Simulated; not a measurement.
# Stack of H-SiSi-H chair under honeycomb SnS, unshifted in a perpendicular field, part 3 of 4

What dipole does a perpendicular field induce in the stack of H-SiSi-H chair under honeycomb SnS, unshifted, and does the gap follow? A positive field points along +c.

Plane-wave DFT, PBEsol-D3(BJ), built-in PAW.

So far, gap along the path (eV): step 3 (atoms held, field 0) 0.632; step 4 (field 0.1 V/Å) 0.734; step 5 (field -0.1 V/Å) 0.532; step 6 (field 0.5 V/Å) 1.14; step 7 (field -0.3 V/Å) 0.345.

### 8. Response, atoms held

This step: plane-wave DFT, PBEsol-D3(BJ), built-in PAW; response to a field along the normal, atoms held.

The dipoles give the slope, and the difference of two potentials shows where the field is screened.

This step gave:

* equivalent conductor thickness p/(ε₀AE): 7.639 Å
* distance between the outer atoms: 7.106 Å

Table of dipole of the cell by applied field:

| applied field (V/Å) | dipole of the cell (e·Å) |
| --- | --- |
| -0.300 | -0.0947 |
| -0.100 | 0.0116 |
| 0.000 | 0.0641 |
| 0.100 | 0.116 |
| 0.500 | 0.324 |

Local field over the applied field, running mean. From the potentials at -0.1 and 0.1 V/Å; running mean over 2.5 Å. The local field over applied field by z:

z (Å), local field over applied field and a bar:
```
      4.5      1.000 ##############################
      5.0      1.000 ##############################
      5.5      0.999 ##############################
      6.0      0.996 ##############################
      6.5      0.988 ##############################
      7.0      0.964 #############################
      7.5      0.903 ###########################
      8.0      0.790 #######################
      8.5      0.650 ###################
      9.0      0.504 ##############
      9.5      0.339 #########
     10.0      0.196 ####
     10.5      0.137 ###
     11.0      0.129 ##
     11.5      0.143 ###
     12.0      0.216 #####
     12.5      0.309 ########
     13.0      0.340 #########
     13.5      0.313 ########
     14.0      0.260 ######
     14.5      0.179 ####
     15.0      0.098 #
     15.5      0.057 
     16.0      0.071 
     16.5      0.153 ###
     17.0      0.292 #######
     17.5      0.457 #############
     18.0      0.629 ##################
     18.5      0.787 #######################
     19.0      0.897 ###########################
     19.5      0.956 #############################
     20.0      0.982 #############################
     20.5      0.993 ##############################
     21.0      0.997 ##############################
```

Electrons, planar mean, per unit field. Induced electron density against z:

z (Å), induced electron density (e/Å³ per V/Å) and a bar from the least value:
```
      4.5    0.00000 ################
      5.0    0.00000 ################
      5.5    0.00000 ################
      6.0    0.00001 ################
      6.5    0.00005 ################
      7.0    0.00016 #################
      7.5    0.00048 ##################
      8.0    0.00132 #######################
      8.5    0.00277 ##############################
      9.0    0.00284 ##############################
      9.5    0.00042 ##################
     10.0    0.00113 ######################
     10.5    0.00242 ############################
     11.0   -0.00088 ############
     11.5   -0.00226 #####
     12.0   -0.00028 ###############
     12.5   -0.00094 ###########
     13.0   -0.00144 #########
     13.5    0.00094 #####################
     14.0    0.00230 ###########################
     14.5    0.00137 #######################
     15.0    0.00059 ###################
     15.5   -0.00007 ################
     16.0   -0.00058 #############
     16.5   -0.00039 ##############
     17.0   -0.00216 #####
     17.5   -0.00327 
     18.0   -0.00240 ####
     18.5   -0.00124 ##########
     19.0   -0.00054 #############
     19.5   -0.00022 ###############
     20.0   -0.00009 ################
     20.5   -0.00003 ################
     21.0   -0.00001 ################
```

The smaller of the gaps on the path and on the k-mesh, counted as 0 under 0.03 eV. Gap against applied field:

```csv
applied field (V/Å),gap (eV)
-0.300,0.345
-0.100,0.532
0.000,0.632
0.100,0.734
0.500,1.14
```

By hand: between -0.1 and 0.1 V/Å the dipole changes by 0.1047 e·Å, a slope of 0.5237 e·Å²/V. A perfect conductor of thickness t has p = ε₀AEt, so t = 180.95 × 0.5237 / 12.406 = 7.64 Å (e/ε₀ = 180.95 V·Å, A in Å²).

The induced dipole is that of a conductor 7.64 Å thick.

### 9. Field on, atoms free, field 0.1 V/Å

This step: plane-wave DFT, PBEsol-D3(BJ), built-in PAW.

Now the atoms may follow the field. A weak field makes forces of meV/Å to tens of meV/Å, so the force tolerance is set well below the usual one.

input.yaml

```yaml
crystal:
  lattice:
    - [3.7848440044, 0.0, 0.0]
    - [-1.8924220022, 3.2777710572, 0.0]
    - [0.0, 0.0, 25.1055486443]
  atoms:
    - { symbol: H, position: [0.6666666667, 0.3333333333, 0.3584864895] }
    - { symbol: Si, position: [0.6666666667, 0.3333333333, 0.418394931] }
    - { symbol: Si, position: [0.3333333333, 0.6666666667, 0.4483159702] }
    - { symbol: H, position: [0.3333333333, 0.6666666667, 0.5081571902] }
    - { symbol: S, position: [0.6666666667, 0.3333333333, 0.5848560333] }
    - { symbol: Sn, position: [0.3333333333, 0.6666666667, 0.6415135105] }
kpoints:
  mp_grid: { grid: [12, 12, 1] }
hamiltonian:
  xc: pbesol
  dispersion: d3bj
scf:
  occupations: { method: fermi_dirac, width: 0.05 }
  convergence: { dr2_threshold: 1.0e-10 }
efield:
  axis: 3
  dipole_correction: true
  ramp_position: 0.97
  ramp_width: 0.06
  amplitude: 0.1
relax:
  f_tol: 0.001
  max_steps: 60
output:
  write_potential: true
  write_density: true
  volumetric_format: npy
```

On the command line:

```bash
$ dft run input.yaml --threads 2 --pin off --max-ram 3072MiB --backend cpu --events-out ev --progress --plain --runs-dir out
```

Numbers of over 12 decimals in the logs are rounded to 6 here.

The program printed:

```text
[...]
Crystal: 6 atoms, lattice volume = 311.456 Å³
Basis set: ecut = 420 eV, 6095 PW (Γ), exchange–correlation on 54×54×360 points (8 copies of the dense FFT grid, shifted against one another)
Bands: 21, of which v1, the nominal top of the filled ones, is band 15 counted from 1 (14 counted from 0)
Symmetry: 6 space group operations
[...]
k-points: 19 of 144 (time reversal used)
[...]
SCF iter   1: F=—  HF=-8111.164807 eV  |F-HF|=—  |Δ(HF+E_count)|=         —  Δρ=3.11e-2  dr2=4.15e0  ethr=3.10e-3  p=0.061 e·Å  D=3.53e-2 V/Å  ΔV_dip=-0.89 eV  dr2_dipole=1.71e-1  V_vac-E_F(+/−)=6.52/5.21 eV  ⟨swp⟩=9.3  Hψ=2707  notcnv=0
[...]
SCF iter  14: F=-8109.978382 eV  HF=-8109.978382 eV  |F-HF|=1.18e-11  |Δ(HF+E_count)|=  2.76e-10  Δρ=3.17e-8  dr2=1.14e-11  ethr=1.00e-12  p=0.116 e·Å  D=6.76e-2 V/Å  ΔV_dip=-1.70 eV  dr2_dipole=8.72e-13  V_vac-E_F(+/−)=4.36/3.86 eV  ⟨swp⟩=7.0  Hψ=1895  notcnv=0
SCF 1 converged in 14 iterations: F = -8109.978382 eV  dr2 = 1.14e-11
[...]
relax step   1: F+E_penalty+E_count = -8109.97838221 eV  Δ(F+E_penalty+E_count) = +0.000e0 eV  max|allowed force component| = 1.708e-2 eV/Å  Δτ_max = 0.0000 Å  (14 SCF iters, accepted)
[...]
SCF iter   8: F=-8109.978376 eV  HF=-8109.978376 eV  |F-HF|=1.46e-11  |Δ(HF+E_count)|=  2.03e-10  Δρ=1.50e-7  dr2=5.02e-11  ethr=1.00e-12  p=0.117 e·Å  D=6.81e-2 V/Å  ΔV_dip=-1.71 eV  dr2_dipole=1.34e-12  V_vac-E_F(+/−)=4.35/3.87 eV  ⟨swp⟩=5.7  Hψ=2170  notcnv=0
SCF 2 converged in 8 iterations: F = -8109.978376 eV  dr2 = 5.02e-11
relax step   2: F+E_penalty+E_count = -8109.97837611 eV  Δ(F+E_penalty+E_count) = +6.100e-6 eV  max|allowed force component| = 2.191e-2 eV/Å  Δτ_max = 0.0038 Å  (8 SCF iters, rejected (line search))
SCF iter   1: F=—  HF=-8109.978376 eV  |F-HF|=—  |Δ(HF+E_count)|=         —  Δρ=6.35e-5  dr2=2.26e-5  ethr=9.19e-7  p=0.117 e·Å  D=6.81e-2 V/Å  ΔV_dip=-1.71 eV  dr2_dipole=3.47e-6  V_vac-E_F(+/−)=4.35/3.87 eV  ⟨swp⟩=2.1  Hψ=973  notcnv=0  defer=19
[...]
SCF iter   8: F=-8109.978403 eV  HF=-8109.978403 eV  |F-HF|=7.28e-12  |Δ(HF+E_count)|=  7.19e-11  Δρ=8.39e-8  dr2=1.73e-11  ethr=1.00e-12  p=0.117 e·Å  D=6.78e-2 V/Å  ΔV_dip=-1.70 eV  dr2_dipole=1.79e-14  V_vac-E_F(+/−)=4.36/3.86 eV  ⟨swp⟩=7.0  Hψ=1990  notcnv=0
SCF 3 converged in 8 iterations: F = -8109.978403 eV  dr2 = 1.73e-11
relax step   3: F+E_penalty+E_count = -8109.97840305 eV  Δ(F+E_penalty+E_count) = -2.084e-5 eV  max|allowed force component| = 1.341e-3 eV/Å  Δτ_max = 0.0014 Å  (8 SCF iters, accepted)
SCF iter   1: F=—  HF=-8109.978373 eV  |F-HF|=—  |Δ(HF+E_count)|=         —  Δρ=2.57e-5  dr2=1.54e-6  ethr=1.32e-7  p=0.117 e·Å  D=6.78e-2 V/Å  ΔV_dip=-1.70 eV  dr2_dipole=1.71e-8  V_vac-E_F(+/−)=4.36/3.86 eV  ⟨swp⟩=2.1  Hψ=897  notcnv=0  defer=19
[...]
SCF iter   7: F=-8109.978403 eV  HF=-8109.978403 eV  |F-HF|=2.27e-11  |Δ(HF+E_count)|=  1.19e-10  Δρ=1.03e-7  dr2=3.02e-11  ethr=1.00e-12  p=0.117 e·Å  D=6.79e-2 V/Å  ΔV_dip=-1.70 eV  dr2_dipole=4.45e-14  V_vac-E_F(+/−)=4.36/3.87 eV  ⟨swp⟩=7.0  Hψ=1961  notcnv=0
SCF 4 converged in 7 iterations: F = -8109.978403 eV  dr2 = 3.02e-11
relax step   4: F+E_penalty+E_count = -8109.97840305 eV  Δ(F+E_penalty+E_count) = +3.847e-9 eV  max|allowed force component| = 2.243e-4 eV/Å  Δτ_max = 0.0007 Å  (7 SCF iters, accepted)
[...]
the search or the solves at the SCF's close seem to have found levels that the self-consistency loop had missed (the run counts 1). By its estimate they hold under 1e-12 electrons; where the run keeps them, the occupations were computed again with them
[...]
SCF converged after 7 iterations
Free energy (F): -8109.978403 eV
[...]
Internal energy: -8109.978372 eV  (E = F + TS)
E sigma→0 (E₀):  -8109.978387 eV
Entropy (-TS):   -0.000031 eV (-0.005 meV/atom)
Fermi energy:    -0.669555 eV
Dipole field:    D = 0.067853 V/Å  (p = 0.116789 e·Å, saw-weighted, corrected)
Work function:   not extracted (applied field tilts the vacuum); planar V_es + V_field profile in the machine report
[...]
--- Forces (eV/Å), atoms counted from 1 ---
  atom   1  H     -0.00000000     0.00000000    -0.00009261
  atom   2  Si     0.00000000     0.00000000     0.00002141
  atom   3  Si     0.00000000     0.00000000     0.00017494
  atom   4  H      0.00000000    -0.00000000     0.00019614
  atom   5  S      0.00000000    -0.00000000    -0.00022382
  atom   6  Sn     0.00000000     0.00000000    -0.00007313
  max |Σ_I F_I| component: 2.92e-6 eV/Å
--- Band table (eV; the first three rows and the last of 19) ---
  k-point 0: bands = [... 11 lower, -3.1729, -2.2917, -1.0067, -1.0067, 0.0443, 1.4514, 2.6879, 2.6879, ... 2 higher]
  k-point 1: bands = [... 11 lower, -3.2594, -2.3232, -1.6340, -1.1768, 0.3585, 1.8229, 2.3563, 2.7703, ... 2 higher]
  k-point 2: bands = [... 11 lower, -3.4795, -2.8939, -2.2635, -1.5559, 0.6988, 1.7799, 1.9575, 2.9134, ... 2 higher]
  k-point 18: bands = [... 11 lower, -4.6417, -4.4082, -4.1045, -2.7294, -0.0537, 1.6130, 2.6116, 3.0189, ... 2 higher]
--- Relaxed structure (4 steps of the walk, 3 accepted, 0 SCFs on fresh bases) ---
  F+E_penalty+E_count = -8109.97840305 eV   max|allowed force component| = 2.243e-4 eV/Å
  atoms:
    - { symbol: H, position: [0.666667, 0.333333, 0.358452] }
    - { symbol: Si, position: [0.666667, 0.333333, 0.418385] }
    - { symbol: Si, position: [0.333333, 0.666667, 0.448304] }
    - { symbol: H, position: [0.333333, 0.666667, 0.508127] }
    - { symbol: S, position: [0.666667, 0.333333, 0.584862] }
    - { symbol: Sn, position: [0.333333, 0.666667, 0.641594] }
```

It took 64 s on 2 threads of AMD EPYC 7R43, shared host; peak memory 0.53 GiB.

No atom moved by 0.005 Å in the relaxation.

Numbers from this step:

| Property | Result |
| --- | --- |
| dipole along the normal | 0.1168 e·Å |

The relaxation took 4 steps and lowered the energy by 2.1e-5 eV; the largest force on the free atoms ends at 2.2e-4 eV/Å.

The dipole is 0.117 e·Å, 0.0527 e·Å from its value without field, and the gap on the mesh 0.731 eV.

### 10. Field on, atoms free, field -0.1 V/Å

The opposite sign, again from the field-free geometry; the difference of the two cancels what relaxes without a field.

input.yaml, as its differences from that of step 9:

```diff
@@ -25,3 +25,3 @@
   ramp_width: 0.06
-  amplitude: 0.1
+  amplitude: -0.1
 relax:
```

The program printed:

```text
[...]
Crystal: 6 atoms, lattice volume = 311.456 Å³
Basis set: ecut = 420 eV, 6095 PW (Γ), exchange–correlation on 54×54×360 points (8 copies of the dense FFT grid, shifted against one another)
Bands: 21, of which v1, the nominal top of the filled ones, is band 15 counted from 1 (14 counted from 0)
Symmetry: 6 space group operations
[...]
k-points: 19 of 144 (time reversal used)
[...]
F+E_penalty+E_count = -8109.96560137 eV   max|allowed force component| = 1.320e-4 eV/Å
  atoms:
    - { symbol: H, position: [0.666667, 0.333333, 0.358550] }
    - { symbol: Si, position: [0.666667, 0.333333, 0.418434] }
    - { symbol: Si, position: [0.333333, 0.666667, 0.448363] }
    - { symbol: H, position: [0.333333, 0.666667, 0.508226] }
    - { symbol: S, position: [0.666667, 0.333333, 0.584783] }
    - { symbol: Sn, position: [0.333333, 0.666667, 0.641367] }
[key lines of the parts left out:]
SCF converged after 7 iterations
Free energy (F): -8109.965601 eV
Fermi energy:    -0.775968 eV
Dipole field:    D = 0.006461 V/Å  (p = 0.011121 e·Å, saw-weighted, corrected)
```

It took 78 s on 2 threads; peak memory 0.54 GiB; 78 s of CPU time.

Hardly anything moved in the relaxation; the energy changed by under 0.2 meV an atom.

This step gave:

```
energy at zero smearing : -8109.9655 eV
dipole along the normal : 0.01112 e·Å
```

The relaxation took 5 steps and lowered the energy by 2.4e-5 eV; the largest force on the free atoms ends at 1.3e-4 eV/Å.

The dipole is 0.0111 e·Å, -0.0530 e·Å from its value without field, and the gap on the mesh 0.536 eV.

### 11. Response, atoms relaxed

This step: plane-wave DFT, PBEsol-D3(BJ), built-in PAW; response to a field along the normal, atoms relaxed.

The same analysis on the two relaxed runs holds the ionic part too; their mesh is coarser, so small differences from the held value can come from that.

This step gave:

* equivalent conductor thickness p/(ε₀AE): 7.706 Å
* distance between the outer atoms: 7.100 Å

Dipole of the cell against applied field:

```
applied field (V/Å)  dipole of the cell (e·Å)
            -0.1000                    0.0111
             0.1000                     0.117
```

Local field over the applied field, running mean. From the potentials at -0.1 and 0.1 V/Å; running mean over 2.5 Å. Table of local field over applied field by z:

z (Å), local field over applied field and a bar from the least value:
```
      4.5      1.000 ##############################
      5.0      1.000 ##############################
      5.5      0.999 ##############################
      6.0      0.996 ##############################
      6.5      0.987 ##############################
      7.0      0.959 #############################
      7.5      0.881 ###########################
      8.0      0.801 ########################
      8.5      0.619 ###################
      9.0      0.467 ###############
      9.5      0.324 ###########
     10.0      0.235 #########
     10.5      0.166 #######
     11.0      0.167 #######
     11.5      0.179 #######
     12.0      0.248 #########
     12.5      0.319 ###########
     13.0      0.350 ############
     13.5      0.349 ############
     14.0      0.323 ###########
     14.5      0.100 #####
     15.0      0.086 ####
     15.5     -0.073 
     16.0     -0.073 
     16.5      0.044 ###
     17.0      0.325 ###########
     17.5      0.413 ##############
     18.0      0.681 #####################
     18.5      0.862 ##########################
     19.0      0.918 ############################
     19.5      0.962 #############################
     20.0      0.984 ##############################
     20.5      0.994 ##############################
     21.0      0.998 ##############################
```

Electrons, planar mean, per unit field. Induced electron density against z:

z (Å), induced electron density (e/Å³ per V/Å) and a bar from the least value:
```
        5     0.0000 ######################
        6     0.0000 ######################
        7     0.0002 ######################
        8     0.0016 #######################
        9     0.0037 ##########################
       10     0.0018 ########################
       11    -0.0016 ####################
       12    -0.0005 #####################
       13    -0.0038 ##################
       14    -0.0019 ####################
       15    -0.0036 ##################
       16    -0.0212 
       17     0.0081 ##############################
       18    -0.0014 ####################
       19    -0.0005 #####################
       20    -0.0001 ######################
       21     0.0000 ######################
```

The induced dipole is that of a conductor 7.71 Å thick.

(Continued in part 4 of 4.)

[Logs are printed without paths, hosts, clocks, repeated set-up lines and the standing remarks that a program may print on its own settings, such as how far it seeks lower states.]

[Hosts, paths, dates, database ids (printed as entryN), source tags and the programs' standing remarks are cut or masked in the printed files.]

[Maps of the electrostatic potential energy from the program leave out the sawtooth potential of an applied field or a dipole correction, so their vacuum need not be flat; planar profiles and work functions include it.]
